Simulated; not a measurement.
## Quasiparticle gap of TeWS (2H monolayer)

Aim: the quasiparticle gap of TeWS (2H monolayer), starting from PBE.

Calculated with an electronic-structure code; PBE, then G0W0 on it, plane waves, PAW.

## (1) Set-up

The cell holds 3 atoms: 1 W, 1 S and 1 Te. Its edges and angles: a = 3.367 Å, b = 3.367 Å, c = 34.000 Å, α = 90.0°, β = 90.0°, γ = 120.0°. Vacuum lies along c.

The start is a generated structure, not a measured one. At the settings of the band run the largest force is still 0.12 eV/Å. Spin-orbit coupling is left out unless a step names it. The Coulomb interaction is cut off across the vacuum.

## (2) Relaxing the structure

Gaps follow bond lengths, so the structure is brought to rest first.

This step: DFT, PBE-D3(BJ), plane waves, PAW; PAW set soft_1.

Input file input.yaml:

```yaml
crystal:
  lattice:
    - [3.3675, 0.0, 0.0]
    - [-1.68375, 2.9163405472, 0.0]
    - [0.0, 0.0, 34.0]
  atoms:
    - { symbol: W, position: [0.3333333333, 0.6666666667, 0.5] }
    - { symbol: S, position: [0.6666666667, 0.3333333333, 0.5497058823] }
    - { symbol: Te, position: [0.6666666667, 0.3333333333, 0.4502941177] }
  periodic: [true, true, false]
kpoints:
  mp_grid: { grid: [9, 9, 1] }
hamiltonian:
  xc: pbe
  dispersion: d3bj
  pseudopotentials: { kind: paw, paw: { folder: soft_1 } }
scf:
  occupations: { method: fermi_dirac, width: 0.02 }
relax:
  f_tol: 0.01
  max_steps: 100
  cell: {}
```

Command:

```sh
> dft run input.yaml --threads 4 --pin off --max-ram 17510MiB --backend cpu --events-out ev --progress --plain --runs-dir out
```

Numbers of over 12 decimals in the logs are rounded to 6 here.

What it wrote:

```text
Engine: dft, aarch64-unknown-linux-gnu
Pseudopotentials: kind: paw
Pseudopotential: W, paw, valence charge 14, recommended cutoff 420 eV (normal), soft_1/W.paw
Pseudopotential: S, paw, valence charge 6, recommended cutoff 420 eV (normal), soft_1/S.paw
Pseudopotential: Te, paw, valence charge 16, recommended cutoff 420 eV (normal), soft_1/Te.paw
Functional definition: PBE
  parameter kappa = 0.804
  parameter beta = 0.066725
  exchange = pbe_x(kappa = kappa, mu = beta*pi^2/3)
  correlation = pbe_c(beta = beta)
Crystal: 3 atoms, lattice volume = 333.906 Å³
Basis set: ecut = 420 eV, 6581 PW (Γ), exchange–correlation on 48×48×480 points (8 copies of the dense FFT grid, shifted against one another)
Bands: 22, of which v1, the nominal top of the filled ones, is band 18 counted from 1 (17 counted from 0)
Symmetry: 6 space group operations
Space group: P3m1 (ITA 156), of the structure as read, at distance tolerance 6.9e-5 Å
k-points: 12 of 81 (time reversal used)
Non-local potential: W, projectors of the file, l = 0: 3, l = 1: 2, l = 2: 2, l = 3: 1
Non-local potential: S, projectors of the file, l = 0: 2, l = 1: 2, l = 2: 1
Non-local potential: Te, projectors of the file, l = 0: 2, l = 1: 2, l = 2: 2, l = 3: 1
PAW form: soft (Blöchl's): semilocal exchange-correlation on the pseudo side does not see the compensation charge
PAW one-centre angular grid: W, 590 points (default); XC on 64 Gauss nodes
PAW one-centre angular grid: S, 110 points (default); XC on 64 Gauss nodes
PAW one-centre angular grid: Te, 590 points (default); XC on 64 Gauss nodes
Initial density: superposition of atomic densities (neutral atoms: chi_scale 0, normalization atom)
Initial wavefunctions: pseudopotential atomic-orbital guess
Functional: x = pbe(κ = 0.804, μ = 0.219515), c = pbe(β = 0.066725)
SCF iter   1: F=—  HF=-18269.930417 eV  |F-HF|=—  |Δ(HF+E_count)|=         —  Δρ=1.57e-2  dr2=2.06e0  ethr=3.10e-3  ⟨swp⟩=19.9  Hψ=2628  notcnv=0
preconditioner: auto → Resta (q_TF=auto, 1.882 Å⁻¹)  ε∞=2.2  [insulator: Δε(μ)=1.324 eV  Ē_g=7.975 eV  σ=0.020 eV  W_gap=1.00  n_scr=20 (ndim 8)  ℏωp=8.6 eV  f_vac=0.775  D(μ)=0.00/eV (n_scr^D=0)  ε∞_Penn≈2.2  vacuum switching on, ρ_ref=4.6e-3 e/Å³]
SCF iter   2: F=—  HF=-18269.870456 eV  |F-HF|=—  |Δ(HF+E_count)|=   6.00e-2  Δρ=1.04e-2  dr2=3.46e0  ethr=3.10e-3  ⟨swp⟩=5.3  Hψ=744  notcnv=0
SCF iter   3: F=—  HF=-18269.627728 eV  |F-HF|=—  |Δ(HF+E_count)|=   2.43e-1  Δρ=7.37e-3  dr2=6.01e-1  ethr=3.10e-3  ⟨swp⟩=4.6  Hψ=577  notcnv=0
SCF iter   4: F=—  HF=-18269.575499 eV  |F-HF|=—  |Δ(HF+E_count)|=   5.22e-2  Δρ=3.09e-3  dr2=8.53e-2  ethr=1.67e-3  ⟨swp⟩=2.6  Hψ=454  notcnv=0
SCF iter   5: F=—  HF=-18269.569063 eV  |F-HF|=—  |Δ(HF+E_count)|=   6.44e-3  Δρ=1.33e-3  dr2=5.70e-3  ethr=2.37e-4  ⟨swp⟩=4.2  Hψ=556  notcnv=0
SCF iter   6: F=—  HF=-18269.568983 eV  |F-HF|=—  |Δ(HF+E_count)|=   8.03e-5  Δρ=5.03e-4  dr2=5.63e-4  ethr=1.58e-5  ⟨swp⟩=3.4  Hψ=626  notcnv=0
SCF iter   7: F=—  HF=-18269.569056 eV  |F-HF|=—  |Δ(HF+E_count)|=   7.27e-5  Δρ=1.29e-4  dr2=5.87e-5  ethr=1.56e-6  ⟨swp⟩=3.4  Hψ=537  notcnv=0
SCF iter   8: F=—  HF=-18269.569040 eV  |F-HF|=—  |Δ(HF+E_count)|=   1.61e-5  Δρ=3.32e-5  dr2=3.20e-6  ethr=1.63e-7  ⟨swp⟩=3.0  Hψ=483  notcnv=0
SCF iter   9: F=—  HF=-18269.569042 eV  |F-HF|=—  |Δ(HF+E_count)|=   2.19e-6  Δρ=6.42e-6  dr2=1.01e-7  ethr=8.88e-9  ⟨swp⟩=3.4  Hψ=573  notcnv=0
SCF iter  10: F=-18269.569042 eV  HF=-18269.569042 eV  |F-HF|=2.82e-9  |Δ(HF+E_count)|=   4.14e-8  Δρ=1.55e-6  dr2=9.28e-9  ethr=2.78e-10  ⟨swp⟩=7.9  Hψ=1324  notcnv=0
SCF 1 converged in 10 iterations: F = -18269.569042 eV  dr2 = 9.28e-9
  greatest PAW one-centre occupation: 0.999 electrons in one spin orbital (limit 2), on the W atom at site 0 (counted from 0), in its partial waves of l = 0
relax step   1: F+E_penalty+E_count = -18269.56904180 eV  Δ(F+E_penalty+E_count) = +0.000e0 eV  max|allowed force component| = 5.847e0 eV/Å  Δτ_max = 0.0000 Å  P = +0.940 N/m  Ω = 333.906 Å³  fix = [c, alpha, beta]  reactions: c +0.000 N/m  (10 SCF iters, dr2 threshold 1.00e-7 eV, accepted)
[...]
relax step   2: F+E_penalty+E_count = -18270.10119465 eV  Δ(F+E_penalty+E_count) = -5.322e-1 eV  max|allowed force component| = 1.718e0 eV/Å  Δτ_max = 0.1950 Å  P = -2.286 N/m  Ω = 334.198 Å³  energy of the carried Pulay correction = -1.501e-5 eV  fix = [c, alpha, beta]  reactions: c -0.000 N/m  (9 SCF iters, dr2 threshold 3.00e-7 eV, accepted)
[...]
relax step   3: F+E_penalty+E_count = -18270.18569077 eV  Δ(F+E_penalty+E_count) = -8.450e-2 eV  max|allowed force component| = 4.122e-1 eV/Å  Δτ_max = 0.0427 Å  P = -0.928 N/m  Ω = 327.980 Å³  energy of the carried Pulay correction = +3.079e-4 eV  fix = [c, alpha, beta]  reactions: c -0.000 N/m  (9 SCF iters, dr2 threshold 3.00e-7 eV, accepted)
[...]
relax step   4: F+E_penalty+E_count = -18270.19202581 eV  Δ(F+E_penalty+E_count) = -6.335e-3 eV  max|allowed force component| = 1.514e-1 eV/Å  Δτ_max = 0.0277 Å  P = +0.207 N/m  Ω = 326.713 Å³  energy of the carried Pulay correction = +3.743e-4 eV  fix = [c, alpha, beta]  reactions: c +0.000 N/m  (8 SCF iters, dr2 threshold 3.00e-7 eV, accepted)
[...]
relax step   5: F+E_penalty+E_count = -18270.19296315 eV  Δ(F+E_penalty+E_count) = -9.373e-4 eV  max|allowed force component| = 7.465e-3 eV/Å  Δτ_max = 0.0093 Å  P = +0.015 N/m  Ω = 326.365 Å³  energy of the carried Pulay correction = +3.927e-4 eV  fix = [c, alpha, beta]  reactions: c +0.000 N/m  (6 SCF iters, dr2 threshold 3.00e-7 eV, accepted)
[...]
relax step   6: F+E_penalty+E_count = -18270.19257912 eV  Δ(F+E_penalty+E_count) = +3.840e-4 eV  max|allowed force component| = 7.067e-3 eV/Å  Δτ_max = 0.0000 Å  P = +0.014 N/m  Ω = 326.365 Å³  fix = [c, alpha, beta]  reactions: c +0.000 N/m  stress off target by 1.43e-2 N/m on what of the cell is left free  SCF on the basis re-selected at this cell (its energy is not comparable with the rows above)  (7 SCF iters)
basis re-selected at this cell: Δ(F+E_penalty+E_count) = +3.840e-4 eV, ΔP = -0.001 N/m vs the last step (what re-selecting the basis moved, of the pressure what is left beyond the Pulay correction that the steps carried, after the strain that the cell walked since its last selection, with what the two solves' SCF thresholds leave and, on support functions, any second-order correction that the steps lacked; it is no m [...]
SCF converged after 7 iterations
Free energy (F): -18270.192579 eV
Harris-Foulkes:  -18270.192579 eV  (|F-HF|=1.27e-10)
Internal energy: -18270.192579 eV  (E = F + TS)
E sigma→0 (E₀):  -18270.192579 eV
Fermi energy:    -4.358536 eV
--- Per-component energies (eV) ---
  E_band       = -1018.624527
  E_kinetic    = 701.033182
  E_local      = -86758.076618  (includes V_loc(G=0)·N_el)
  E_nonlocal   = 76.084936
  E_hartree    = 42973.903456
  E_xc         = -479.079403
  E_vxc        = -416.132935  (∫ρ·V_xc dr)
  E_paw        = -13858.460800  (= ΣΔE_a)
  E_vpaw       = -569.339631  (= ΣTr[D̂ρ^β])
  E_aug_tail   = 0.000235  (compensation charges beyond the density's cutoff)
  E_ewald      = 39075.454893
  E_disp       = -1.052460  (pairwise vdW)
  E_smearing   = -0.000000  (= −TS)
  E_closure    = 0.000000  (closes the sum)
  Σ components = -18270.192579   (vs F -18270.192579, Δ=0.00e0)
--- Forces (eV/Å), atoms counted from 1 ---
  atom   1  W      0.00000000     0.00000000    -0.00164418
  atom   2  S      0.00000000     0.00000000    -0.00542299
  atom   3  Te    -0.00000000    -0.00000000     0.00706759
  max |Σ_I F_I| component: 4.13e-7 eV/Å
--- 2D stress c σ (N/m, compression-positive) ---
        0.014298      -0.000000      -0.000000
        0.000000       0.014298      -0.000000
       -0.000000      -0.000000       0.000000
  P = ½ c Tr σ = 0.0143 N/m
--- Relaxed structure (5 steps of the walk, 5 accepted, 1 SCFs on fresh bases) ---
  F+E_penalty+E_count = -18270.19257912 eV   max|allowed force component| = 7.067e-3 eV/Å   (the final SCF, on the basis selected at the relaxed cell)
  cell:  # Å, volume = 326.3654 Å³
    - [3.329257, 0.0, 0]
    - [-1.664628, 2.883221, 0]
    - [0, 0, 34.0]
  atoms:
    - { symbol: W, position: [0.333333, 0.666667, 0.504227] }
    - { symbol: S, position: [0.666667, 0.333333, 0.547999] }
    - { symbol: Te, position: [0.666667, 0.333333, 0.447775] }
```

It took 14 s on 4 threads of Arm Neoverse V2, shared host; peak memory 0.59 GiB.

The steps of the relaxation:

```
step  energy less that of the first step (eV)  largest force component (eV/Å)  volume (Å³)
   1                                   0.0000                          5.8474       333.91
   2                                  -0.5322                          1.7181       334.20
   3                                  -0.6166                          0.4122       327.98
   4                                  -0.6230                          0.1514       326.71
   5                                  -0.6239                          0.0075       326.37
  6*                                  -0.6235                          0.0071       326.37
```

Relaxation steps marked * repeat the geometry before them on a plane-wave basis chosen anew for their cell, so energy and pressure can jump there.

The run keeps the 6 symmetry operations that it works with, so distortions that break them were not tested.

```
cell as run  before  after  change
      a (Å)   3.367  3.329  -1.1 %
      b (Å)   3.367  3.329  -1.1 %
```

The atoms that moved most (Å, along periodic axes as changes of fractional coordinates times the final cell, across vacuum about the mean position):

```
atom     dx     dy      dz  length
  W1  0.000  0.000   0.144   0.144
 Te3  0.000  0.000  -0.086   0.086
  S2  0.000  0.000  -0.058   0.058
```

The relaxed structure:

```xyz
3
Lattice="3.3293 0.0000 0.0000 -1.6646 2.8832 0.0000 0.0000 0.0000 34.0000" Properties=species:S:1:pos:R:3
W     0.0000    1.9221   17.1437
S     1.6646    0.9611   18.6320
Te    1.6646    0.9611   15.2243
```

## (3) Bands along the symmetry lines

Levels along a band path, at the cheap level, show where the edges lie and whether the meshes to come will hold them.

This step: DFT, PBE, plane waves, PAW; PAW set soft_1.

The cell differs from the one that the last finished run ended in (c 34.000 → 30.000 Å).

Input file input.yaml:

```yaml
crystal:
  lattice:
    - [3.3292565399, 0.0, 0.0]
    - [-1.6646282699, 2.8832207392, 0.0]
    - [0.0, 0.0, 30.0]
  atoms:
    - { symbol: W, position: [0.3333333333, 0.6666666667, 0.5071854417] }
    - { symbol: S, position: [0.6666666667, 0.3333333333, 0.5567934964] }
    - { symbol: Te, position: [0.6666666667, 0.3333333333, 0.4432065036] }
  periodic: [true, true, false]
kpoints:
  mp_grid: { grid: [6, 6, 1] }
  band_path:
    path:
      - [0, 0, 0]
      - [0.5, 0, 0]
      - [0.3333333333333, 0.3333333333333, 0]
      - [0, 0, 0]
    npoints: 10
hamiltonian:
  xc: pbe
  pseudopotentials: { kind: paw, paw: { folder: soft_1 } }
scf:
  occupations: { method: fermi_dirac, width: 0.02 }
  n_extra_bands: 5
output:
  eigenvalues: true
  forces: true
  stress: true
  write_density: true
  write_potential: true
  elf: true
  volumetric_format: npy
```

What it wrote:

```text
[...]
Crystal: 3 atoms, lattice volume = 287.969 Å³
Basis set: ecut = 420 eV, 5705 PW (Γ), exchange–correlation on 48×48×432 points (8 copies of the dense FFT grid, shifted against one another)
Bands: 23, of which v1, the nominal top of the filled ones, is band 18 counted from 1 (17 counted from 0)
Symmetry: 6 space group operations
[...]
k-points: 7 of 36 (time reversal used)
[...]
SCF iter   1: F=—  HF=-18269.649668 eV  |F-HF|=—  |Δ(HF+E_count)|=         —  Δρ=1.73e-2  dr2=3.64e0  ethr=3.10e-3  ⟨swp⟩=18.0  Hψ=1534  notcnv=0
[...]
SCF iter  11: F=-18269.138891 eV  HF=-18269.138891 eV  |F-HF|=2.25e-9  |Δ(HF+E_count)|=   6.86e-8  Δρ=1.12e-6  dr2=3.76e-9  ethr=2.78e-10  ⟨swp⟩=29.1  Hψ=1893  notcnv=0
SCF 1 converged in 11 iterations: F = -18269.138891 eV  dr2 = 3.76e-9
[...]
NSCF: frozen V_eff on 31 k-points
SCF converged after 11 iterations
Free energy (F): -18269.138891 eV
[...]
Internal energy: -18269.138891 eV  (E = F + TS)
E sigma→0 (E₀):  -18269.138891 eV
Fermi energy:    -4.373718 eV
[...]
--- Forces (eV/Å), atoms counted from 1 ---
  atom   1  W      0.00000000     0.00000000     0.02041725
  atom   2  S      0.00000000     0.00000000     0.10069786
  atom   3  Te     0.00000000    -0.00000000    -0.12112035
  max |Σ_I F_I| component: 5.23e-6 eV/Å
--- 2D stress c σ (N/m, compression-positive) ---
        1.855882       0.000000       0.000000
        0.000000       1.855882       0.000000
        0.000000       0.000000       0.000000
  P = ½ c Tr σ = 1.8559 N/m
--- Band table (eV; the first three rows and the last of 7) ---
  k-point 0: bands = [... 14 lower, -7.8089, -5.8757, -5.8757, -5.0406, -2.2733 (-2.2733°), -2.2733 (-2.2733°), -1.4348, -1.2297, ... 1 higher]
  k-point 1: bands = [... 14 lower, -7.7311, -6.6027, -6.1315, -5.3094, -2.9610, -2.3175, -2.2893, -1.3417, ... 1 higher]
  k-point 2: bands = [... 14 lower, -8.0011, -7.2186, -6.0939, -5.9095, -3.4129, -2.7989, -1.6510, -0.8981, ... 1 higher]
  k-point 6: bands = [... 14 lower, -8.6826, -8.5128, -7.2454, -5.2910, -3.6183, -2.5828, -1.6385, -0.3217, ... 1 higher]
  ° read free of the cell's end (the report's vacuum.weakly_bound_levels)
```

It took 4 s on 4 threads; peak memory 0.55 GiB.

Reading the cycles: dr2 is the Hartree energy of the density residual (eV), the measure of convergence; HF is the Harris–Foulkes estimate of the energy, which meets the free energy F at convergence.

Numbers from this step:

- filled bands: 18
- gap: 1.347 eV
- valence top at: Γ
- conduction bottom at: k = (0.200, 0.200, 0.000)
- least direct gap: 1.673 eV
- cell height: 30 Å
- thickness between outer atoms: 3.408 Å
- ionisation potential (top face): 5.755 eV
- electron affinity (top face): 4.408 eV

The gap is indirect, with the least direct gap 0.33 eV higher.

The electronic bands at the labelled points (eV, zero at the top of the highest nominally filled band):

```
  point  band 15  band 16  band 17  band 18  band 19  band 20  band 21  band 22
      Γ    -2.77    -0.84    -0.84     0.00     2.77     2.77     3.61     3.81
halfway    -2.78    -1.99    -1.06    -0.72     1.59     2.44     3.01     3.94
      M    -3.18    -2.20    -0.93    -0.65     2.15     2.30     3.26     4.25
halfway    -3.43    -2.65    -2.14    -0.37     1.86     2.63     3.24     3.69
      K    -3.64    -3.47    -2.20    -0.25     1.42     2.46     3.40     4.72
halfway    -3.24    -1.94    -1.69    -0.46     1.37     2.26     2.80     4.00
      Γ    -2.77    -0.84    -0.84     0.00     2.77     2.77     3.61     3.81
```

Electrostatic potential energy in the ca plane at fractional y = 0.333, with atoms of S and Te within 0.2 Å of it. With pseudopotentials it is smooth inside the atoms' cores, unlike the true potential.

Values in eV, 5 rows by 16 columns, each cell a mean:
```
 -1  -1  -1  -1 -10 -30 -17  -7 -20 -19   0   1   1   1   1   1
 -1  -1  -1  -1 -18  -6 -24  -5 -32 -32  -1   1   1   1   1   1
 -1  -1  -1  -1 -11 -30 -18  -7 -21 -20   0   1   1   1   1   1
 -1  -1  -1  -1  -3  -8  -8 -17  -7  -2   0   1   1   1   1   1
 -1  -1  -1  -1  -3  -8  -8 -17  -7  -2   0   1   1   1   1   1
```
Columns run along c (16.0 Å, from fractional 0.27 to 0.80 of the cell; values clipped at the 3rd and 97th percentile), rows up along a (3.3 Å). Atoms in or near the plane, at fractional coordinates: S at (0.56, 0.67), Te at (0.44, 0.67).

ELF in the ca plane at fractional y = 0.333, with atoms of S and Te within 0.2 Å of it. It is the smooth field of the valence electrons, not physical close to the nuclei.

Values, 5 rows by 16 columns, each cell a mean:
```
0.00 0.00 0.04 0.42 0.71 0.33 0.47 0.27 0.70 0.80 0.60 0.09 0.00 0.00 0.00 0.00
0.00 0.00 0.08 0.61 0.68 0.07 0.33 0.30 0.43 0.61 0.79 0.18 0.01 0.00 0.00 0.00
0.00 0.00 0.04 0.43 0.71 0.32 0.46 0.27 0.69 0.80 0.61 0.09 0.00 0.00 0.00 0.00
0.00 0.00 0.00 0.07 0.32 0.43 0.34 0.25 0.34 0.35 0.10 0.01 0.00 0.00 0.00 0.00
0.00 0.00 0.00 0.06 0.30 0.42 0.33 0.24 0.32 0.32 0.09 0.01 0.00 0.00 0.00 0.00
```
Columns run along c (16.0 Å, from fractional 0.27 to 0.80 of the cell), rows up along a (3.3 Å). Atoms in or near the plane, at fractional coordinates: S at (0.56, 0.67), Te at (0.44, 0.67).

(Part 1 of 2 ends here.)

[Paths, hosts, dates, memory and timing lines, banners, echoed tables and standing remarks are left out of the program output.]

[Logs are printed without paths, hosts, clocks, repeated set-up lines and the standing remarks that a program may print on its own settings, such as how far it seeks lower states.]

[Runs of the session that timed out or met a known fault of the program may be left out.]

[Cells called generated may have been cut or substituted from an entry of the Crystallography Open Database or the Materials Project.]

[Hosts, paths, dates, database ids (printed as entryN), source tags and the programs' standing remarks are cut or masked in the printed files.]
